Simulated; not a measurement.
Records of electronic-structure calculations.

```
Stack of 1T-TaSe2 under honeycomb BeS, shifted by two thirds of the diagonal in 
1.0
     3.44393    0.00000    0.00000
    -1.72196    2.98253    0.00000
     0.00000    0.00000   25.02892
Se Ta S Be
2 1 1 1
Direct
  0.66667 0.33333 0.35958
  0.33333 0.66667 0.49292
  0.00000 0.00000 0.42632
  0.33333 0.66667 0.64042
  0.00000 0.00000 0.63937
# method: plane-wave DFT, PBE-D3(BJ), built-in PAW (and 1 further level or step)
# program: unnamed code
# settings of one run: cutoff 420 eV, 18×18×1 k-mesh, smearing width 0.05 eV, 2 layers, PAW set soft 2
# cost: 9 runs, 4.2 min in all on 4 threads of Arm Neoverse V2, shared host (the runs of this entry)
# notes: The program’s warnings: xc potential rough in thin density. There is no gap over 0.03 eV, with or without the field. The first relaxation ran with spin and lost its moment, and the later runs have none; other magnetic states were not tried. Spin-orbit coupling is left out, which matters for the bands of elements this heavy.
# gap without field: none
# work function, upper face: 4.50 eV
# step between the vacuum levels: -0.144 eV
# equivalent conductor thickness, atoms held: 8.15 Å
```

[Logs are printed without paths, hosts, clocks, repeated set-up lines and the standing remarks that a program may print on its own settings, such as how far it seeks lower states.]

[Hosts, paths, dates, database ids (printed as entryN), source tags and the programs' standing remarks are cut or masked in the printed files.]

[Maps of the electrostatic potential energy from the program leave out the sawtooth potential of an applied field or a dipole correction, so their vacuum need not be flat; planar profiles and work functions include it.]
